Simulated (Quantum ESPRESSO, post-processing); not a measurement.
# puckered GeSe, 1 layer against a metal electrode, stepped through the charge of the slab, part 3 of 3

What law, if any, do the results for puckered GeSe, 1 layer against a metal electrode follow against the charge of the slab?

Quantum ESPRESSO 7.5; plane-wave DFT, PBE, GBRV ultrasoft pseudopotentials.

So far. Step 4 (SCF with pw.x, 1 ×10¹³ e/cm²): Inside the slab this potential holds the local part of the pseudopotentials, which can be repulsive at the nuclei; only its value in the vacuum has a meaning of its own. Step 5 (Self-consistent run, -1.5 ×10¹³ e/cm²): Inside the slab this potential holds the local part of the pseudopotentials, which can be repulsive at the nuclei; only its value in the vacuum has a meaning of its own.

**6. Self-consistent run, -3 ×10¹³ e/cm²**

m0.esm.in

```
&control
  prefix = 'm0.esm'
  outdir = './out'
  pseudo_dir = './pseudo'
  calculation = 'scf'
  tprnfor = .true.
/
&system
  ibrav = 0
  nat = 4
  ntyp = 2
  ecutwfc = 40
  ecutrho = 200
  occupations = 'smearing'
  smearing = 'fd'
  degauss = 0.004
  assume_isolated = 'esm'
  esm_bc = 'bc3'
  tot_charge = -0.05086
/
&electrons
  conv_thr = 1e-08
  mixing_beta = 0.4
  electron_maxstep = 120
  mixing_mode = 'plain'
  startingpot = 'file'
/
ATOMIC_SPECIES
  Ge  72.6300  ge_pbe_v1.4.uspp.F.UPF
  Se  78.9710  se_pbe_v1.uspp.F.UPF
CELL_PARAMETERS angstrom
  4.23781062400000 0.00000000000000 0.00000000000000
  0.00000000000000 3.96220198600000 0.00000000000000
  0.00000000000000 0.00000000000000 18.59600000000000
ATOMIC_POSITIONS crystal
  Ge  0.041297323400 0.000000000000 0.042348285055
  Se  0.458702676600 0.500000000000 0.037761212855
  Se  0.958702676600 0.000000000000 0.177338808655
  Ge  0.541297323400 0.500000000000 0.172751736455
K_POINTS automatic
  16 18 1 0 0 0
```

Started as:

```console
$ cp -r out/m1.esm.save out/m0.esm.save
$ OMP_NUM_THREADS=1 mpirun -n 4 pw.x -nk 4 -in m0.esm.in > m0.esm.out
```

Output:

```text
[banner, memory and clock lines left out]
Program PWSCF v.7.5 starts
[...]
Message from routine setup:
[...]
number of electrons       =        40.05
     number of Kohn-Sham states=           24
     kinetic-energy cutoff     =      40.0000  Ry
     charge density cutoff     =     200.0000  Ry
[...]
number of k points=    90  Fermi-Dirac smearing, width (Ry)=  0.0040
[...]
Dense  grid:   100567 G-vectors     FFT dimensions: (  40,  36, 160)
[...]
The initial density is read from file :
[...]
negative rho (up, down):  3.846E-04 0.000E+00
     Starting wfcs are   26 randomized atomic wfcs
[...]
negative rho (up, down):  3.598E-04 0.000E+00
[...]
estimated scf accuracy    <       0.01959751 Ry
[...]
negative rho (up, down):  3.579E-04 0.000E+00
[...]
estimated scf accuracy    <       0.13304264 Ry
[...]
negative rho (up, down):  3.576E-04 0.000E+00
[...]
estimated scf accuracy    <       0.00187007 Ry
[...]
negative rho (up, down):  3.566E-04 0.000E+00
[...]
estimated scf accuracy    <       0.00017719 Ry
[...]
negative rho (up, down):  3.596E-04 0.000E+00
[...]
estimated scf accuracy    <       0.00006040 Ry
[...]
negative rho (up, down):  3.610E-04 0.000E+00
[...]
estimated scf accuracy    <       0.00000526 Ry
[...]
negative rho (up, down):  3.610E-04 0.000E+00
[...]
estimated scf accuracy    <       0.00000218 Ry
[...]
negative rho (up, down):  3.626E-04 0.000E+00
[...]
estimated scf accuracy    <       0.00000117 Ry
[...]
negative rho (up, down):  3.630E-04 0.000E+00
[...]
estimated scf accuracy    <       0.00000006 Ry
[...]
negative rho (up, down):  3.629E-04 0.000E+00
[...]
estimated scf accuracy    <       0.00000009 Ry
[...]
negative rho (up, down):  3.628E-04 0.000E+00
[...]
estimated scf accuracy    <       0.00000010 Ry
[...]
negative rho (up, down):  3.626E-04 0.000E+00
[...]
estimated scf accuracy    <       0.00000002 Ry
[...]
negative rho (up, down):  3.626E-04 0.000E+00
[...]
estimated scf accuracy    <       0.00000001 Ry
[...]
negative rho (up, down):  3.626E-04 0.000E+00
[...]
the Fermi energy is    -0.7274 ev
!    total energy              =    -514.57172838 Ry
     estimated scf accuracy    <          5.8E-09 Ry
     smearing contrib. (-TS)   =      -0.00045695 Ry
     internal energy E=F+TS    =    -514.57127143 Ry
[...]
one-electron contribution =   -8571.38276966 Ry
     hartree contribution      =    4303.84356035 Ry
     xc contribution           =    -175.80638791 Ry
     ewald contribution        =    3928.77432579 Ry
     convergence has been achieved in  14 iterations
     negative rho (up, down):  3.626E-04 0.000E+00
[...]
Total force =     0.005057     Total SCF correction =     0.000574
[...]
```

The job ended after 2.3 min (4 MPI ranks of AMD EPYC 9R14 (Zen 4), shared host; peak memory 1 GiB).

Numbers from this step:

* Fermi energy: -0.7274 eV
* vacuum line at the lower end of the cell, over the Fermi level: 3.302 eV
* slope of the potential above: -0.5481 eV/Å
* vacuum line at the upper end of the cell, over the Fermi level: 0.7275 eV

Inside the slab this potential holds the local part of the pseudopotentials, which can be repulsive at the nuclei; only its value in the vacuum has a meaning of its own.

**7. The series side by side**

The series in one table:

```
the charge of the slab (positive: electrons removed)  electrode's level over the Fermi level (eV)  far face's level over the Fermi level (eV)  field in the gap (eV/Å)
                                      -3 ×10¹³ e/cm²                                       0.7275                                       3.302                  -0.5481
                                    -1.5 ×10¹³ e/cm²                                        2.058                                       3.358                   -0.274
                                       0 ×10¹³ e/cm²                                        3.939                                       3.939                7.235e-05
                                       1 ×10¹³ e/cm²                                        5.385                                       4.518                   0.1828
                                       2 ×10¹³ e/cm²                                        6.327                                       4.583                   0.3656
                                       3 ×10¹³ e/cm²                                        7.255                                       4.634                   0.5483
                                     4.5 ×10¹³ e/cm²                                         8.65                                       4.701                   0.8225
                                       6 ×10¹³ e/cm²                                        10.05                                       4.764                    1.097
                                       7 ×10¹³ e/cm²                                        10.97                                       4.803                    1.279
                                       8 ×10¹³ e/cm²                                         11.9                                       4.836                    1.462
```

**8. A check by hand**

Last interval: C = Δσ/ΔV = 0.00101 e/Å² / 0.925 V × 1602 = 1.75 µF/cm².

**9. Summary of results**

```yaml
mean_capacitance_at_positive_charge: 1.65 μF/cm²
effective_gap_eps_0_c: 5.37 Å
top_atoms_to_electrode: 6.00 Å
```

The series holds 10 members; mean capacitance at positive charge: 1.65 μF/cm²; effective gap ε₀/C: 5.37 Å; top atoms to electrode: 6.00 Å (PBE, GBRV ultrasoft). Interval by interval C lies between 1.12 and 1.82 µF/cm², least between 0 and 1×10¹³ e/cm², where the slab has few states at the Fermi level. The far face's level moves by 1.53 eV over the series, so the slab's own states take part of the voltage. Vacuum fills the gap; ions don't answer the charge; added electrons can spill towards the electrode at the most negative charges.

[Logs are printed without paths, hosts, clocks, repeated set-up lines and the standing remarks that a program may print on its own settings, such as how far it seeks lower states.]

[Hosts, paths, dates, database ids (printed as entryN), source tags and the programs' standing remarks are cut or masked in the printed files.]

[Maps of the electrostatic potential energy from the unnamed code leave out the sawtooth potential of an applied field or a dipole correction, so their vacuum need not be flat; planar profiles and work functions include it.]
